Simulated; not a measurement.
# Simulated STM of Au(110)-(3x1)-S, longbridge site, part 2 of 3

Wanted: filled- and empty-state images of Au(110)-(3x1)-S, longbridge site.

Plane-wave DFT, PBEsol, built-in PAW (the session's first sound run).

So far, work function, upper face (eV): step 2 (relaxing the slab) 5.37.

### 3. Band densities for the images

This step: plane-wave DFT, PBEsol, built-in PAW; Tersoff-Hamann images.

In the Tersoff-Hamann model the current follows the density of the states between the Fermi level and the bias, at the tip's place. That density is a faint tail, so the mesh is dense, empty bands are added and converged tightly, and narrow windows give the spectrum.

Contents of input.yaml:

```yaml
crystal:
  lattice:
    - [4.08, 0.0, 0.0]
    - [0.0, 8.6549870017, 0.0]
    - [0.0, 0.0, 24.1406933444]
  atoms:
    - { symbol: Au, position: [0.0, 0.0, 0.352102563] }
    - { symbol: Au, position: [0.0, 0.33333333, 0.352102563] }
    - { symbol: Au, position: [0.0, 0.66666667, 0.352102563] }
    - { symbol: Au, position: [0.5, 0.16666667, 0.4118563494] }
    - { symbol: Au, position: [0.5, 0.5, 0.4118563494] }
    - { symbol: Au, position: [0.5, 0.83333333, 0.4118563494] }
    - { symbol: Au, position: [0.0, 0.0, 0.473225008] }
    - { symbol: Au, position: [0.0, 0.3314328549, 0.4707170633] }
    - { symbol: Au, position: [0.0, 0.6685671451, 0.4707170633] }
    - { symbol: Au, position: [0.5, 0.1674070903, 0.5334169539] }
    - { symbol: Au, position: [0.5, 0.5, 0.5328402739] }
    - { symbol: Au, position: [0.5, 0.8325929097, 0.5334169539] }
    - { symbol: Au, position: [0.0, 0.0, 0.5961038045] }
    - { symbol: Au, position: [0.0, 0.3387888483, 0.5872232165] }
    - { symbol: Au, position: [0.0, 0.6612111517, 0.5872232165] }
    - { symbol: S, position: [0.5, 0.0, 0.642214565] }
kpoints:
  mp_grid: { grid: [14, 8, 1] }
hamiltonian:
  xc: pbesol
scf:
  occupations: { method: fermi_dirac, width: 0.05 }
  convergence: { dr2_threshold: 1.0e-09 }
  n_extra_bands: 31
efield:
  axis: 3
  dipole_correction: true
  ramp_position: 0.97
  ramp_width: 0.06
output:
  band_densities:
    - { e_range: [-0.2, 0] }
    - { e_range: [-0.7, 0] }
    - { e_range: [-1.5, 0] }
    - { e_range: [0, 0.2] }
    - { e_range: [0, 0.7] }
    - { e_range: [0, 1.5] }
    - { e_range: [-2.0, -1.8] }
    - { e_range: [-1.8, -1.6] }
    - { e_range: [-1.6, -1.4] }
    - { e_range: [-1.4, -1.2] }
    - { e_range: [-1.2, -1.0] }
    - { e_range: [-1.0, -0.8] }
    - { e_range: [-0.8, -0.6] }
    - { e_range: [-0.6, -0.4] }
    - { e_range: [-0.4, -0.2] }
    - { e_range: [0.2, 0.4] }
    - { e_range: [0.4, 0.6] }
    - { e_range: [0.6, 0.8] }
    - { e_range: [0.8, 1.0] }
    - { e_range: [1.0, 1.2] }
    - { e_range: [1.2, 1.4] }
    - { e_range: [1.4, 1.6] }
    - { e_range: [1.6, 1.8] }
    - { e_range: [1.8, 2.0] }
  band_residual_tolerance: 0.0001
  dos: { projected: true, e_range: [-5, 4] }
  write_potential: true
  write_density: true
  volumetric_format: npy
```

Run with:

```
$ dft run input.yaml --threads 4 --pin off --max-ram 12288MiB --backend cpu --events-out ev --progress --plain --runs-dir out
```

Numbers of over 12 decimals in the logs are rounded to 6 here.

Output:

```text
[...]
Crystal: 16 atoms, lattice volume = 852.465 Å³
Basis set: ecut = 420 eV, 16649 PW (Γ)
Bands: 177, of which v1, the nominal top of the filled ones, is band 146 counted from 1 (145 counted from 0)
Symmetry: 4 space group operations
[...]
k-points: 40 of 112
[...]
SCF iter   1: F=—  HF=-195985.965546 eV  |F-HF|=—  |Δ(HF+E_count)|=         —  Δρ=4.24e-3  dr2=6.44e-1  ethr=1.77e-3  p=-0.111 e·Å  D=-2.35e-2 V/Å  ΔV_dip=0.57 eV  dr2_dipole=2.13e-1  V_vac-E_F(+/−)=5.27/4.71 eV  ⟨swp⟩=7.8  Hψ=31184  notcnv=0  defer=519
[...]
SCF iter  10: F=-195985.920818 eV  HF=-195985.920818 eV  |F-HF|=6.90e-9  |Δ(HF+E_count)|=   8.63e-8  Δρ=2.25e-7  dr2=5.83e-10  ethr=1.00e-12  p=-0.062 e·Å  D=-1.31e-2 V/Å  ΔV_dip=0.32 eV  dr2_dipole=2.68e-12  V_vac-E_F(+/−)=5.38/5.07 eV  ⟨swp⟩=33.0  Hψ=36919  notcnv=0
SCF 1 converged in 10 iterations: F = -195985.920818 eV  dr2 = 5.83e-10
[...]
WARN: The output density's exchange-correlation potential varies sharply where the density is thin. Do not read a vacuum level from v_tot or v_xc, or from such a field of the output density. On a cell that repeats whose density bears no net charge and no dipole along the vacuum's axis use v_es (v_loc + v_h of the components); under efield.dipole_correction with no amplitude use v_es + v_field, which holds any externa [...]
SCF converged after 10 iterations
Free energy (F): -195985.920818 eV
[...]
Internal energy: -195985.881371 eV  (E = F + TS)
E sigma→0 (E₀):  -195985.901095 eV
Entropy (-TS):   -0.039446 eV (-2.465 meV/atom)
Fermi energy:    2.678307 eV
Dipole field:    D = -0.013097 V/Å  (p = -0.061699 e·Å, saw-weighted, corrected)
Work function:   Φ+ = 5.3814 eV   Φ− = 5.0653 eV
[...]
--- Band table (eV; the first three rows and the last of 40) ---
  k-point 0: bands = [... 142 lower, 1.4213, 1.5793, 2.3001, 2.7021, 3.2394, 3.3097, 4.1771, 5.5050, ... 27 higher]
  k-point 1: bands = [... 142 lower, 1.4312, 1.6254, 2.2870, 2.7286, 3.2259, 3.4150, 4.2299, 5.0740, ... 27 higher]
  k-point 2: bands = [... 142 lower, 1.5772, 1.8063, 2.3211, 2.7842, 3.2457, 3.6207, 4.2856, 4.4847, ... 27 higher]
  k-point 39: bands = [... 142 lower, 1.8788, 2.0457, 2.3520, 2.5833, 2.9392, 3.0193, 3.6009, 3.7358, ... 27 higher]
--- Band densities, each state counted as filled ---
  window                                       electrons  max residual (eV)  cut levels
  e_range: [-0.2, 0]                            1.089286             3.9e-6           0
  e_range: [-0.7, 0]                            4.160714             3.9e-6           0
  e_range: [-1.5, 0]                           10.178571             3.9e-6           0
  e_range: [0, 0.2]                             0.892857             2.8e-5           0
  e_range: [0, 0.7]                             3.571429             4.2e-5           0
  e_range: [0, 1.5]                             7.928571             4.2e-5           0
  e_range: [-2, -1.8]                           7.589286             2.1e-6           0
  e_range: [-1.8, -1.6]                         6.303571             1.9e-6           0
  e_range: [-1.6, -1.4]                         2.303571             1.8e-6           0
  e_range: [-1.4, -1.2]                         1.392857             1.9e-6           0
  e_range: [-1.2, -1]                           1.625000             2.0e-6           0
  e_range: [-1, -0.8]                           1.089286             1.8e-6           0
  e_range: [-0.8, -0.6]                         1.571429             1.8e-6           0
  e_range: [-0.6, -0.4]                         1.321429             1.7e-6           0
  e_range: [-0.4, -0.2]                         1.000000             2.0e-6           0
  e_range: [0.2, 0.4]                           0.946429             4.2e-5           0
  e_range: [0.4, 0.6]                           1.053571             3.7e-5           0
  e_range: [0.6, 0.8]                           1.214286             3.3e-5           0
  e_range: [0.8, 1]                             1.035714             3.3e-5           0
  e_range: [1, 1.2]                             0.982143             2.4e-5           0
  e_range: [1.2, 1.4]                           1.178571             3.0e-5           0
  e_range: [1.4, 1.6]                           1.196429             3.2e-5           0
  e_range: [1.6, 1.8]                           1.267857             2.6e-5           0
  e_range: [1.8, 2]                             0.732143             3.3e-5           0
```

Elapsed: 6.8 min, on 4 threads of Arm Neoverse V1, shared host; peak memory 7.1 GiB; 27 min of CPU time.

Reading the cycles: dr2 is the Hartree energy of the density residual (eV), the measure of convergence; HF is the Harris–Foulkes estimate of the energy, which meets the free energy F at convergence.

Numbers from this step:

```
energy at zero smearing        : -195985.9011 eV
work function, upper face      : 5.381 eV
dipole along the normal        : -0.06170 e·Å
decay constant at -0.2 V       : 1.256 Å⁻¹
decay constant at -0.7 V       : 1.316 Å⁻¹
decay constant at -1.5 V       : 1.376 Å⁻¹
decay constant at +0.2 V       : 1.281 Å⁻¹
decay constant at +0.7 V       : 1.215 Å⁻¹
decay constant at +1.5 V       : 1.163 Å⁻¹
step between the vacuum levels : 0.3162 eV
```

Tip height over the top atom over a1 and a2. Constant current at the density 7.963e-06 e/Å^3, sample bias +0.7 V.

Values in Å, 12 rows by 16 columns, each cell a mean:
```
3.69 3.72 3.77 3.83 3.89 3.93 3.97 3.99 3.99 3.98 3.95 3.91 3.86 3.80 3.74 3.70
3.49 3.52 3.58 3.64 3.70 3.76 3.79 3.81 3.82 3.81 3.78 3.73 3.68 3.61 3.55 3.50
3.09 3.12 3.18 3.25 3.32 3.37 3.41 3.44 3.44 3.43 3.40 3.35 3.29 3.22 3.15 3.10
2.75 2.76 2.78 2.81 2.84 2.87 2.89 2.91 2.91 2.90 2.88 2.85 2.82 2.79 2.77 2.76
2.67 2.66 2.65 2.62 2.59 2.56 2.53 2.51 2.50 2.51 2.54 2.57 2.60 2.63 2.66 2.67
2.67 2.66 2.64 2.61 2.57 2.52 2.48 2.45 2.45 2.47 2.50 2.54 2.59 2.62 2.65 2.67
2.67 2.66 2.64 2.61 2.57 2.53 2.49 2.46 2.46 2.47 2.51 2.55 2.59 2.62 2.65 2.67
2.68 2.68 2.67 2.65 2.64 2.62 2.61 2.60 2.60 2.61 2.62 2.63 2.65 2.66 2.67 2.68
2.86 2.88 2.92 2.98 3.03 3.08 3.12 3.14 3.15 3.13 3.10 3.06 3.01 2.95 2.90 2.87
3.26 3.30 3.36 3.43 3.49 3.55 3.59 3.61 3.61 3.60 3.57 3.52 3.46 3.39 3.33 3.28
3.60 3.62 3.68 3.74 3.80 3.85 3.88 3.90 3.91 3.90 3.87 3.83 3.77 3.71 3.65 3.61
3.72 3.75 3.80 3.86 3.92 3.96 4.00 4.02 4.02 4.01 3.98 3.94 3.89 3.83 3.78 3.73
```
Columns: a1 from 0 to 0.967; rows upwards: a2 from 0 to 0.967.

Tip height over the top atom over a1 and a2. Constant current at the density 1.949e-05 e/Å^3, sample bias +1.5 V.

Ten even steps from '0' (3.00 Å) to '9' (3.96 Å), each cell a mean:
```
666777888999999999999988877766
666667778888999999988887776666
555556667777888888877776665555
333444455566666666666555444433
222233334444444444444443333222
111222222222222222222222222211
111111111111111111111111111111
111111111000000000000011111111
111111110000000000000001111111
111111110000000000000001111111
111111111000000000000011111111
111111110000000000000001111111
111111110000000000000001111111
111111110000000000000001111111
111111111111000000011111111111
111111112222222222222221111111
222222333334444444443333322222
333344445555666666655554444333
444555666677777777777666655544
556666777888889998888877766665
666777788899999999999888777766
667777888999999999999988877776
```
Columns: a1 from 0 to 0.967; rows upwards: a2 from 0 to 0.967.

Tip height over the top atom over a1 and a2. Constant current at the density 1.633e-06 e/Å^3, sample bias -0.2 V.

Ten even steps from '_' (2.70 Å) to '@' (3.93 Å), each cell a mean:
```
%%%%%%%%%%%%%%@@@@@@@@@@@@@@@@@@@@@@@@@@@@@@@@@@%%%%%%%%%%%%
######%%%%%%%%%%%%@@@@@@@@@@@@@@@@@@@@@@@@@@%%%%%%%%%%%%####
##############%%%%%%%%%%%%%%%%%%%%%%%%%%%%%%%%%%############
**************##################################************
++++++++++++++++++**************************++++++++++++++++
--------==============================================------
::::::::::::::::------------------------------::::::::::::::
::::::::::::::..................................::::::::::::
....................______________________..................
..............__________________________________............
..............__________________________________............
..............__________________________________............
..................__________________________................
............................................................
::::::::::::::::::::::::::::::::::::::::::::::::::::::::::::
----------------==============================--------------
==========++++++++++++++**************++++++++++++++========
++++**************##########################**************++
******############%%%%%%%%%%%%%%%%%%%%%%%%%%############****
########%%%%%%%%%%%%@@@@@@@@@@@@@@@@@@@@@@%%%%%%%%%%%%######
%%%%%%%%%%%%%%@@@@@@@@@@@@@@@@@@@@@@@@@@@@@@@@@@%%%%%%%%%%%%
%%%%%%%%%%%%@@@@@@@@@@@@@@@@@@@@@@@@@@@@@@@@@@@@@@%%%%%%%%%%
```
Columns: a1 from 0 to 0.967; rows upwards: a2 from 0 to 0.967.

Tip height over the top atom over a1 and a2. Constant current at the density 4.060e-06 e/Å^3, sample bias -0.7 V.

Ten even steps from '0' (2.86 Å) to '9' (3.89 Å), each cell a mean:
```
777778888999999999999988887777
666777888899999999999888877766
666667778888899999888887776666
455556667777888888877776665555
334445556666677777666665554443
222333344455555555555444333322
111222223333333333333332222211
111111111112222222221111111111
111111111100000000000111111111
111111100000000000000000111111
111111100000000000000000111111
111111100000000000000000111111
111111110000000000000001111111
111111111111111111111111111111
111122222233333333333222222111
222223334444455555444443332222
333344555566666666666555544333
444555666777778887777766655544
555666777888888888888877766655
666777888899999999999888877766
777778888999999999999988887777
777778889999999999999998887777
```
Columns: a1 from 0 to 0.967; rows upwards: a2 from 0 to 0.967.

Density over a1 and a2. Constant height 3.5 Å over the top atom, sample bias -0.2 V.

Values in units of 1e-6 e/Å³, 12 rows by 16 columns, each cell a mean:
```
2.6 2.8 3.0 3.4 3.8 4.3 4.6 4.8 4.9 4.7 4.4 4.1 3.6 3.2 2.9 2.7
1.9 2.0 2.1 2.4 2.6 2.9 3.1 3.2 3.2 3.2 3.0 2.8 2.5 2.2 2.0 1.9
1.1 1.1 1.2 1.2 1.3 1.4 1.5 1.6 1.6 1.6 1.5 1.4 1.3 1.2 1.1 1.1
0.6 0.6 0.6 0.7 0.7 0.7 0.7 0.7 0.7 0.7 0.7 0.7 0.7 0.7 0.6 0.6
0.4 0.4 0.4 0.4 0.4 0.4 0.4 0.4 0.4 0.4 0.4 0.4 0.4 0.4 0.4 0.4
0.4 0.4 0.3 0.3 0.3 0.3 0.3 0.3 0.3 0.3 0.3 0.3 0.3 0.3 0.4 0.4
0.4 0.4 0.4 0.4 0.3 0.3 0.3 0.3 0.3 0.3 0.3 0.3 0.3 0.4 0.4 0.4
0.5 0.5 0.5 0.5 0.5 0.5 0.5 0.5 0.5 0.5 0.5 0.5 0.5 0.5 0.5 0.5
0.8 0.8 0.8 0.9 0.9 1.0 1.0 1.0 1.0 1.0 1.0 0.9 0.9 0.8 0.8 0.8
1.3 1.4 1.5 1.6 1.8 1.9 2.1 2.1 2.2 2.1 2.0 1.9 1.7 1.6 1.4 1.4
2.2 2.3 2.5 2.8 3.2 3.5 3.8 3.9 4.0 3.9 3.7 3.4 3.0 2.7 2.4 2.3
2.8 3.0 3.2 3.7 4.1 4.6 4.9 5.2 5.2 5.1 4.8 4.4 3.9 3.5 3.1 2.9
```
Columns: a1 from 0 to 0.967; rows upwards: a2 from 0 to 0.967.

Table of local density of states 4 A over the top atom by energy, zero at the Fermi level; values in e/(Å³ eV):

| energy (eV) | mean over the cell | over S (atom 16) | over Au (atom 13) |
| --- | --- | --- | --- |
| -1.90 | 4.4e-7 | 2.2e-6 | 2.8e-7 |
| -1.70 | 4.0e-7 | 1.6e-6 | 4.4e-7 |
| -1.50 | 7.3e-7 | 2.8e-6 | 7.0e-7 |
| -1.30 | 8.6e-7 | 3.2e-6 | 7.9e-7 |
| -1.10 | 1.1e-6 | 4.9e-6 | 1.2e-6 |
| -0.90 | 1.2e-6 | 4.1e-6 | 1.6e-6 |
| -0.70 | 1.7e-6 | 5.3e-6 | 2.2e-6 |
| -0.50 | 9.3e-7 | 2.2e-6 | 7.0e-7 |
| -0.30 | 1.5e-6 | 4.3e-6 | 2.0e-6 |
| -0.10 | 2.3e-6 | 6.7e-6 | 4.3e-6 |
| 0.10 | 1.2e-6 | 4.2e-6 | 1.7e-6 |
| 0.30 | 9.7e-7 | 3.5e-6 | 1.0e-6 |
| 0.50 | 5.2e-6 | 1.9e-5 | 1.0e-5 |
| 0.70 | 6.2e-6 | 2.4e-5 | 1.2e-5 |
| 0.90 | 3.4e-6 | 1.2e-5 | 5.4e-6 |
| 1.10 | 3.5e-6 | 8.2e-6 | 4.4e-6 |
| 1.30 | 5.7e-6 | 1.0e-5 | 6.0e-6 |
| 1.50 | 1.2e-5 | 2.4e-5 | 1.7e-5 |
| 1.70 | 1.3e-5 | 2.9e-5 | 2.0e-5 |
| 1.90 | 9.4e-6 | 2.1e-5 | 1.5e-5 |

States from -0.7 to 0 eV. Planar mean of the window's density against height over the top atom:

| height over the top atom (Å) | planar mean of the window's density (e/Å³) |
| --- | --- |
| 1.50 | 9.9e-4 |
| 1.75 | 4.9e-4 |
| 2.00 | 2.4e-4 |
| 2.25 | 1.2e-4 |
| 2.50 | 6.0e-5 |
| 2.75 | 3.0e-5 |
| 3.00 | 1.5e-5 |
| 3.25 | 7.9e-6 |
| 3.50 | 4.1e-6 |
| 3.75 | 2.1e-6 |
| 4.00 | 1.1e-6 |
| 4.25 | 5.6e-7 |
| 4.50 | 2.9e-7 |
| 4.75 | 1.5e-7 |
| 5.00 | 8.0e-8 |
| 5.25 | 4.2e-8 |
| 5.50 | 2.2e-8 |
| 5.75 | 1.2e-8 |
| 6.00 | 6.2e-9 |
| 6.25 | 3.3e-9 |
| 6.50 | 1.8e-9 |
| 6.75 | 9.5e-10 |
| 7.00 | 5.1e-10 |

Projected DOS per atom over height of the atomic layer and energy from the Fermi level. Layers: Au3 Au3 Au3 Au3 Au3 S from below.

Values in states/eV, 22 rows by 6 columns, each cell a mean:
```
0.12 0.15 0.19 0.17 0.14 0.11
0.12 0.16 0.25 0.18 0.15 0.13
0.13 0.15 0.13 0.16 0.16 0.17
0.15 0.17 0.16 0.22 0.19 0.22
0.16 0.18 0.19 0.18 0.20 0.21
0.24 0.25 0.23 0.24 0.25 0.30
0.25 0.24 0.21 0.23 0.23 0.22
0.33 0.26 0.23 0.26 0.26 0.40
0.29 0.26 0.22 0.25 0.24 0.61
0.24 0.24 0.21 0.22 0.31 0.80
0.29 0.24 0.25 0.22 0.32 1.08
0.34 0.23 0.30 0.27 0.41 1.69
0.47 0.27 0.43 0.31 0.47 1.09
1.28 1.03 1.20 0.97 1.00 0.72
3.29 2.55 2.30 2.11 2.28 0.40
3.26 2.20 1.36 2.23 2.41 0.36
2.85 1.88 1.88 1.77 2.06 0.53
3.26 1.48 1.99 1.65 2.10 0.56
2.22 1.41 1.58 1.56 2.22 0.63
2.91 2.41 2.46 2.41 2.37 0.51
1.73 2.11 2.18 2.11 2.05 0.49
1.85 3.07 1.82 2.51 2.17 0.47
```
Columns: height of the atomic layer (Å) from 8.5 to 15.5 (not evenly spaced); rows upwards: energy from the Fermi level (eV) from -4.97 to 3.92.

Band density in the cb plane at fractional x = 0.500, with atoms of Au and S within 0.2 Å of it.

Ten steps, logarithmic in the rise over the least value, from '0' (0.00 × 1e-2 Å⁻³) to '9' (2.67 × 1e-2 Å⁻³), each cell a mean:
```
12233334444433333332589989753200000000000000
11233345654333355553479998753100000000000000
11233447876433478874256787542100000000000000
01233447986334579964234555321000000000000000
11234457886434689864322332210000000000000000
11234455665434576654332211100000000000000000
12334444444333444444432211000000000000000000
12334444444333344444433210000000000000000000
12334444444433444444443210000000000000000000
12334455665444445544433210000000000000000000
12334446875444368844433210000000000000000000
12334446884344369844433210000000000000000000
12334445775444357644433210000000000000000000
12334455554444444444433210000000000000000000
12334444444333444444433210000000000000000000
12334444444333444444433210000000000000000000
12234445554333555444332211000000000000000000
11234456776434687764322222110000000000000000
01233457986334689854323443321000000000000000
01233447886333479974245666432100000000000000
11233446765433466773368998642100000000000000
11233344544333333442589999753100000000000000
12233334444444333323689869863200000000000000
```
Columns run along c (16.0 Å, from fractional 0.29 to 0.95 of the cell), rows up along b (8.7 Å). Atoms in or near the plane, at fractional coordinates: Au at (0.41, 0.17), Au at (0.41, 0.50), Au at (0.41, 0.83), Au at (0.53, 0.17), Au at (0.53, 0.50), Au at (0.53, 0.83), S at (0.64, 0.00).

Band density in the cb plane at fractional x = 0.500, with atoms of Au and S within 0.2 Å of it.

Ten even steps from '0' (0.00 Å⁻³) to '9' (0.23 Å⁻³), each cell a mean:
```
00000000000000000000014664100000000000000000
00000000100000000000015995200000000000000000
00000001210000012110002442100000000000000000
00000001320000013210000111000000000000000000
00000001220000012200000000000000000000000000
00000000110000000100000000000000000000000000
00000000000000000000000000000000000000000000
00000000000000000000000000000000000000000000
00000000000000000000000000000000000000000000
00000000110000000000000000000000000000000000
00000000210000002100000000000000000000000000
00000000220000012200000000000000000000000000
00000000110000001100000000000000000000000000
00000000000000000000000000000000000000000000
00000000000000000000000000000000000000000000
00000000000000000000000000000000000000000000
00000000000000000000000000000000000000000000
00000001110000011100000000000000000000000000
00000001320000013200000000000000000000000000
00000001220000012210001221000000000000000000
00000000110000011100013774100000000000000000
00000000000000000000015995200000000000000000
00000000000000000000013112100000000000000000
```
Columns run along c (16.0 Å, from fractional 0.29 to 0.95 of the cell), rows up along b (8.7 Å). Atoms in or near the plane, at fractional coordinates: Au at (0.41, 0.17), Au at (0.41, 0.50), Au at (0.41, 0.83), Au at (0.53, 0.17), Au at (0.53, 0.50), Au at (0.53, 0.83), S at (0.64, 0.00).

(Part 2 of 3 ends here.)

[Logs are printed without paths, hosts, clocks, repeated set-up lines and the standing remarks that a program may print on its own settings, such as how far it seeks lower states.]

[Hosts, paths, dates, database ids (printed as entryN), source tags and the programs' standing remarks are cut or masked in the printed files.]
